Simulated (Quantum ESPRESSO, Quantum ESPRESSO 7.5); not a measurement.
# 1T-ZrSSe, 1 layer: a series in biaxial strain

Wanted: a table for 1T-ZrSSe, 1 layer against biaxial strain, and what can be fitted to it.

Main program and level: Quantum ESPRESSO 7.5; plane-wave DFT, PBE, GBRV ultrasoft pseudopotentials.

### 1. The starting structure

The cell holds 3 atoms: 1 Se, 1 Zr and 1 S. Cell: a = 3.740 Å, b = 3.740 Å, c = 18.302 Å, α = 90.0°, β = 90.0°, γ = 120.0°. It derives from ZrSSe. Vacuum lies along c.

Set-up: Cell and atoms are first relaxed; each strained cell is then held and the atoms relax in it. A periodic run with 15 Å of vacuum in the starting cell and a dipole correction gives the vacuum levels, and bands follow along a path. The bands are repeated with spin-orbit coupling and fully relativistic files.

Members -2, -1, 0, 1 and 2 took the same steps and show in the table alone.

This sheet is a model structure: its symmetry is held, and its stability is not tested here.

### 2. Relaxing cell and ions of the reference

What the set-up leaves free in this member is relaxed.

ref.relax.in

```
&control
  prefix = 'ref.relax'
  outdir = './out'
  pseudo_dir = './pseudo'
  nstep = 80
  forc_conv_thr = 0.0004
  calculation = 'vc-relax'
  etot_conv_thr = 1e-06
/
&system
  ibrav = 0
  nat = 3
  ntyp = 3
  ecutwfc = 50
  ecutrho = 250
  occupations = 'smearing'
  smearing = 'fd'
  degauss = 0.004
/
&electrons
  conv_thr = 1e-09
  mixing_beta = 0.4
  electron_maxstep = 120
  mixing_mode = 'plain'
/
&ions
/
&cell
  cell_dofree = '2Dxy'
  press_conv_thr = 0.3
/
ATOMIC_SPECIES
  Se  78.9710  se_pbe_v1.uspp.F.UPF
  Zr  91.2240  zr_pbe_v1.uspp.F.UPF
  S   32.0600  s_pbe_v1.4.uspp.F.UPF
CELL_PARAMETERS angstrom
  3.74000000000000 0.00000000000000 0.00000000000000
  -1.87000000000000 3.23893501015380 0.00000000000000
  0.00000000000000 0.00000000000000 18.30225777998044
ATOMIC_POSITIONS crystal
  Se  0.666666666700 0.333333333300 0.409785507895
  Zr  0.000000000000 0.000000000000 0.506750633389
  S   0.333333333300 0.666666666700 0.590214492105
K_POINTS automatic
  12 12 1 0 0 0
```

Launch:

```
> OMP_NUM_THREADS=1 mpirun -n 4 pw.x -nk 4 -in ref.relax.in > ref.relax.out
```

Output:

```text
Program PWSCF v.7.5 starts
[citation notice left out]

     Parallel version (MPI & OpenMP), running on       4 processor cores
     Number of MPI processes:                 4
     Threads/MPI process:                     1

     MPI processes distributed on     1 nodes
[...]
Current dimensions of program PWSCF are:
     Max number of different atomic species (ntypx) = 10
     Max number of k-points (npk) =  40000
     Max angular momentum in pseudopotentials (lmaxx) =  4
     Message from routine setup:
     using ibrav=0 with symmetry is DISCOURAGED, use correct ibrav instead

     K-points division:     npool     =       4
     Subspace diagonalization in iterative solution of the eigenvalue problem:
     a serial algorithm will be used

     G-vector sticks info
     --------------------
     sticks:   dense  smooth     PW     G-vecs:    dense   smooth      PW
     Sum         859     685    199                99757    71435   11407

     Using Slab Decomposition

     bravais-lattice index     =            0
     lattice parameter (alat)  =       7.0676  a.u.
     unit-cell volume          =    1496.1499 (a.u.)^3
     number of atoms/cell      =            3
     number of atomic types    =            3
     number of electrons       =        24.00
     number of Kohn-Sham states=           16
     kinetic-energy cutoff     =      50.0000  Ry
     charge density cutoff     =     250.0000  Ry
     scf convergence threshold =      1.0E-09
     mixing beta               =       0.4000
     number of iterations used =            8  plain     mixing
     energy convergence thresh.=      1.0E-06
     force convergence thresh. =      4.0E-04
     press convergence thresh. =      3.0E-01
     Exchange-correlation=  SLA  PW   PBX  PBC
                           (   1   4   3   4   0   0   0)
     nstep                     =           80

     celldm(1)=   7.067576  celldm(2)=   0.000000  celldm(3)=   0.000000
     celldm(4)=   0.000000  celldm(5)=   0.000000  celldm(6)=   0.000000

     crystal axes: (cart. coord. in units of alat)
               a(1) = (   1.000000   0.000000   0.000000 )
               a(2) = (  -0.500000   0.866025   0.000000 )
               a(3) = (   0.000000   0.000000   4.893652 )

     reciprocal axes: (cart. coord. in units 2 pi/alat)
               b(1) = (  1.000000  0.577350 -0.000000 )
               b(2) = (  0.000000  1.154701  0.000000 )
               b(3) = (  0.000000 -0.000000  0.204346 )

     PseudoPot. # 1 for Se read from file:
     ./pseudo/se_pbe_v1.uspp.F.UPF
     Pseudo is Ultrasoft + core correction, Zval =  6.0
     Generated by new atomic code, or converted to UPF format
     Using radial grid of  877 points,  6 beta functions with:
                l(1) =   0
                l(2) =   0
                l(3) =   1
                l(4) =   1
                l(5) =   2
                l(6) =   2
     Q(r) pseudized with  8 coefficients,  rinner =    1.300   1.300   1.300
                                                       1.300   1.300

     PseudoPot. # 2 for Zr read from file:
     ./pseudo/zr_pbe_v1.uspp.F.UPF
     Pseudo is Ultrasoft + core correction, Zval = 12.0
     Generated by new atomic code, or converted to UPF format
     Using radial grid of  887 points,  6 beta functions with:
                l(1) =   0
                l(2) =   0
                l(3) =   1
                l(4) =   1
                l(5) =   2
                l(6) =   2
     Q(r) pseudized with  6 coefficients,  rinner =    1.200   1.200   1.200
                                                       1.200   1.200

     PseudoPot. # 3 for S  read from file:
     ./pseudo/s_pbe_v1.4.uspp.F.UPF
     Pseudo is Ultrasoft + core correction, Zval =  6.0
     Generated by new atomic code, or converted to UPF format
     Using radial grid of  907 points,  6 beta functions with:
                l(1) =   0
                l(2) =   0
                l(3) =   1
                l(4) =   1
                l(5) =   2
                l(6) =   2
     Q(r) pseudized with  8 coefficients,  rinner =    1.300   1.300   1.300
                                                       1.300   1.300

     atomic species   valence    mass     pseudopotential
     Se                6.00    78.97100     Se( 1.00)
     Zr               12.00    91.22400     Zr( 1.00)
     S                 6.00    32.06000     S ( 1.00)

      6 Sym. Ops. (no inversion) found

   Cartesian axes

     site n.     atom                  positions (alat units)
         1        Se     tau(   1) = (   0.5000000   0.2886751   2.0053476  )
         2        Zr     tau(   2) = (   0.0000000   0.0000000   2.4798612  )
         3        S      tau(   3) = (  -0.0000000   0.5773503   2.8883042  )

     number of k points=    19  Fermi-Dirac smearing, width (Ry)=  0.0040
                       cart. coord. in units 2pi/alat
        k(    1) = (   0.0000000   0.0000000   0.0000000), wk =   0.0138889
        k(    2) = (   0.0000000   0.0962250   0.0000000), wk =   0.0833333
        k(    3) = (   0.0000000   0.1924501   0.0000000), wk =   0.0833333
        k(    4) = (   0.0000000   0.2886751   0.0000000), wk =   0.0833333
        k(    5) = (   0.0000000   0.3849002   0.0000000), wk =   0.0833333
        k(    6) = (   0.0000000   0.4811252   0.0000000), wk =   0.0833333
        k(    7) = (   0.0000000  -0.5773503   0.0000000), wk =   0.0416667
        k(    8) = (   0.0833333   0.1443376   0.0000000), wk =   0.0833333
        k(    9) = (   0.0833333   0.2405626   0.0000000), wk =   0.1666667
        k(   10) = (   0.0833333   0.3367877   0.0000000), wk =   0.1666667
[...]
k(   19) = (   0.3333333   0.5773503   0.0000000), wk =   0.0277778

     Dense  grid:    99757 G-vectors     FFT dimensions: (  36,  36, 180)

     Smooth grid:    71435 G-vectors     FFT dimensions: (  32,  32, 160)

     Estimated max dynamical RAM per process >     168.49 MB

     Estimated total dynamical RAM >     600.91 MB

     Initial potential from superposition of free atoms

     starting charge      23.9977, renormalised to      24.0000

     negative rho (up, down):  6.003E-02 0.000E+00
     Starting wfcs are   21 randomized atomic wfcs

     total cpu time spent up to now is        2.0 secs

     per-process dynamical memory:    84.0 Mb

     Self-consistent Calculation

     iteration #  1     ecut=    50.00 Ry     beta= 0.40
     Davidson diagonalization with overlap
     ethr =  1.00E-02,  avg # of iterations =  2.0

     Threshold (ethr) on eigenvalues was too large:
[...]
Energy error            =      5.3E-03 Ry
     Gradient error          =      4.1E-02 Ry/Bohr
     Cell gradient error     =      1.1E+01 kbar

     number of scf cycles    =   2
     number of bfgs steps    =   1

     enthalpy           old  =    -167.1621503965 Ry
     enthalpy           new  =    -167.1674232667 Ry

     CASE: enthalpy          _new < enthalpy          _old

     new trust radius        =       0.0565072707 bohr
     new conv_thr            =       0.0000000010 Ry

     new unit-cell volume =   1481.33769 a.u.^3 (   219.51160 Ang^3 )
     density =      1.53000 g/cm^3

CELL_PARAMETERS (angstrom)
   3.721440548   0.000000000   0.000000000
  -1.860720274   3.222862054   0.000000000
   0.000000000   0.000000000  18.302257780

ATOMIC_POSITIONS (crystal)
Se               0.6666666667        0.3333333333        0.4128648323
Zr               0.0000000000        0.0000000000        0.5067903954
S                0.3333333333        0.6666666667        0.5870954057

[...]
NEW-OLD atomic charge density approx. for the potential
     New effective cutoffs (rho, wfc):  252.38   50.50

     negative rho (up, down):  6.264E-02 0.000E+00

     total cpu time spent up to now is       46.0 secs

     per-process dynamical memory:    88.9 Mb

     Self-consistent Calculation

     iteration #  1     ecut=    50.00 Ry     beta= 0.40
     Davidson diagonalization with overlap
     ethr =  1.00E-06,  avg # of iterations =  7.4

     negative rho (up, down):  6.262E-02 0.000E+00

     total cpu time spent up to now is       48.7 secs

     total energy              =    -167.17136314 Ry
     estimated scf accuracy    <       0.00090102 Ry

[...]
iteration #  9     ecut=    50.00 Ry     beta= 0.40
[...]
negative rho (up, down):  6.266E-02 0.000E+00

[...]
End of self-consistent calculation

[...]
the Fermi energy is    -1.2076 ev

!    total energy              =    -167.17171728 Ry
     estimated scf accuracy    <          7.3E-10 Ry
     smearing contrib. (-TS)   =      -0.00002954 Ry
     internal energy E=F+TS    =    -167.17168775 Ry

     The total energy is F=E-TS. E is the sum of the following terms:
     one-electron contribution =    -591.29468356 Ry
     hartree contribution      =     296.15977859 Ry
     xc contribution           =     -55.84864104 Ry
     ewald contribution        =     183.81185827 Ry

     convergence has been achieved in   9 iterations

     negative rho (up, down):  6.266E-02 0.000E+00

     Forces acting on atoms (cartesian axes, Ry/au):

     atom    1 type  1   force =     0.00000000    0.00000000    0.02820187
     atom    2 type  2   force =     0.00000000    0.00000000   -0.00009801
     atom    3 type  3   force =     0.00000000    0.00000000   -0.02810386

     Total force =     0.039814     Total SCF correction =     0.000076

     Computing stress (Cartesian axis) and pressure

     negative rho (up, down):  6.266E-02 0.000E+00
          total   stress  (Ry/bohr**3)                   (kbar)     P=       -9.72
  -0.00004176  -0.00000000   0.00000000           -6.14       -0.00        0.00
  -0.00000000  -0.00004176   0.00000000           -0.00       -6.14        0.00
   0.00000000  -0.00000000  -0.00011470            0.00       -0.00      -16.87

     Energy error            =      4.3E-03 Ry
     Gradient error          =      2.8E-02 Ry/Bohr
     Cell gradient error     =      6.1E+00 kbar

     number of scf cycles    =   3
     number of bfgs steps    =   2

     enthalpy           old  =    -167.1674232667 Ry
     enthalpy           new  =    -167.1717172836 Ry

     CASE: enthalpy          _new < enthalpy          _old

     new trust radius        =       0.0847609061 bohr
     new conv_thr            =       0.0000000007 Ry

     new unit-cell volume =   1471.48629 a.u.^3 (   218.05177 Ang^3 )
     density =      1.54024 g/cm^3

CELL_PARAMETERS (angstrom)
   3.709045486   0.000000000   0.000000000
  -1.854522743   3.212127615   0.000000000
   0.000000000   0.000000000  18.302257780

ATOMIC_POSITIONS (crystal)
Se               0.6666666667        0.3333333333        0.4153155431
Zr               0.0000000000        0.0000000000        0.5067893012
S                0.3333333333        0.6666666667        0.5846457891

[...]
NEW-OLD atomic charge density approx. for the potential
     New effective cutoffs (rho, wfc):  254.07   50.83

     negative rho (up, down):  6.267E-02 0.000E+00

     total cpu time spent up to now is       65.2 secs

     per-process dynamical memory:    88.9 Mb

[...]
!    total energy              =    -167.17504118 Ry
[...]
Total force =     0.012407     Total SCF correction =     0.000051
[...]
number of bfgs steps    =   3
[...]
new trust radius        =       0.0340657056 bohr
[...]
!    total energy              =    -167.17534554 Ry
[...]
Total force =     0.001505     Total SCF correction =     0.000034
[...]
number of bfgs steps    =   4
[...]
new trust radius        =       0.0048735515 bohr
[...]
!    total energy              =    -167.17540023 Ry
[...]
Total force =     0.000970     Total SCF correction =     0.000009
[...]
number of bfgs steps    =   5
[...]
WARNING: bfgs curvature condition failed, Theta= 0.881
     new trust radius        =       0.0053609066 bohr
[...]
!    total energy              =    -167.17545342 Ry
[...]
Total force =     0.000753     Total SCF correction =     0.000008
[...]
number of bfgs steps    =   6
[...]
new trust radius        =       0.0080413600 bohr
[...]
!    total energy              =    -167.17552353 Ry
[...]
Total force =     0.000631     Total SCF correction =     0.000016
[...]
number of bfgs steps    =   7
[...]
new trust radius        =       0.0120620399 bohr
[...]
!    total energy              =    -167.17560893 Ry
[...]
Total force =     0.000486     Total SCF correction =     0.000001
[...]
number of bfgs steps    =   8
[...]
new trust radius        =       0.0180930599 bohr
[...]
!    total energy              =    -167.17569325 Ry
[...]
Total force =     0.000274     Total SCF correction =     0.000003
[...]
number of bfgs steps    =   9
[...]
new trust radius        =       0.0201933862 bohr
[...]
!    total energy              =    -167.17572625 Ry
[...]
Total force =     0.000053     Total SCF correction =     0.000002
[...]
number of bfgs steps    =  10
[...]
new trust radius        =       0.0003261017 bohr
[...]
Self-consistent Calculation

     iteration #  1     ecut=    50.00 Ry     beta= 0.40
     Davidson diagonalization with overlap
     ethr =  1.00E-06,  avg # of iterations =  2.0

     Threshold (ethr) on eigenvalues was too large:
     Diagonalizing with lowered threshold

     Davidson diagonalization with overlap
     ethr =  7.81E-11,  avg # of iterations =  4.0

     negative rho (up, down):  6.278E-02 0.000E+00

     total cpu time spent up to now is      219.9 secs

     total energy              =    -167.17572626 Ry
     estimated scf accuracy    <          4.8E-09 Ry

     iteration #  2     ecut=    50.00 Ry     beta= 0.40
[...]
[key lines of the parts left out:]
the Fermi energy is    -1.2286 ev
```

It took 4.4 min on 4 MPI ranks of Arm Neoverse V1, shared host; peak memory 0.75 GiB; 18 min of CPU time.

Relaxation path:

| step | energy less that of the first step (eV) | largest force (eV/Å) | volume (Å³) |
| --- | --- | --- | --- |
| 1 | 0.0000 | 1.3208 | 221.71 |
| 2 | -0.0717 | 1.0414 | 220.62 |
| 3 | -0.1302 | 0.7251 | 219.51 |
| 4 | -0.1754 | 0.2269 | 218.05 |
| 5 | -0.1795 | 0.0281 | 217.78 |
| 6 | -0.1803 | 0.0187 | 218.06 |
| 7 | -0.1810 | 0.0149 | 218.36 |
| 8 | -0.1820 | 0.0128 | 218.82 |
| 9 | -0.1831 | 0.0100 | 219.51 |
| 10 | -0.1843 | 0.0057 | 220.54 |
| 11 | -0.1847 | 0.0011 | 221.70 |
| 12 | -0.1847 | 0.0006 | 221.71 |
| 13 | -0.1847 | 0.0006 | 221.71 |

| cell as run | before | after | change |
| --- | --- | --- | --- |
| a (Å) | 3.740 | 3.740 | +0.0 % |
| b (Å) | 3.740 | 3.740 | +0.0 % |

The atoms that moved most (Å, along periodic axes as changes of fractional coordinates times the final cell, across vacuum about the mean position):

| atom | dx | dy | dz | length |
| --- | --- | --- | --- | --- |
| S3 | 0.000 | 0.000 | -0.138 | 0.138 |
| Se1 | 0.000 | 0.000 | 0.137 | 0.137 |

The relaxed structure:

```cif
data_structure
_symmetry_space_group_name_H-M 'P 1'
_symmetry_Int_Tables_number 1
_cell_length_a 3.7401
_cell_length_b 3.7401
_cell_length_c 18.3023
_cell_angle_alpha 90.000
_cell_angle_beta 90.000
_cell_angle_gamma 120.000
_cell_volume 221.71
loop_
_atom_site_label
_atom_site_type_symbol
_atom_site_fract_x
_atom_site_fract_y
_atom_site_fract_z
_atom_site_occupancy
Se1 Se 0.66667 0.33333 0.41725 1
Zr2 Zr 0.00000 0.00000 0.50684 1
S3 S 0.33333 0.66667 0.58266 1
```

 The last row is no step: it is a fresh SCF in the final cell with a new plane-wave basis, +0 meV from the row before.

Read from the output:

| Quantity | Value |
| --- | --- |
| free energy | -2274.5416 eV |
| Fermi energy | -1.229 eV |

[end of part 1 of 8]

[Logs are printed without paths, hosts, clocks, repeated set-up lines and the standing remarks that a program may print on its own settings, such as how far it seeks lower states.]

[Hosts, paths, dates, database ids (printed as entryN), source tags and the programs' standing remarks are cut or masked in the printed files.]

[Maps of the electrostatic potential energy from the unnamed code leave out the sawtooth potential of an applied field or a dipole correction, so their vacuum need not be flat; planar profiles and work functions include it.]
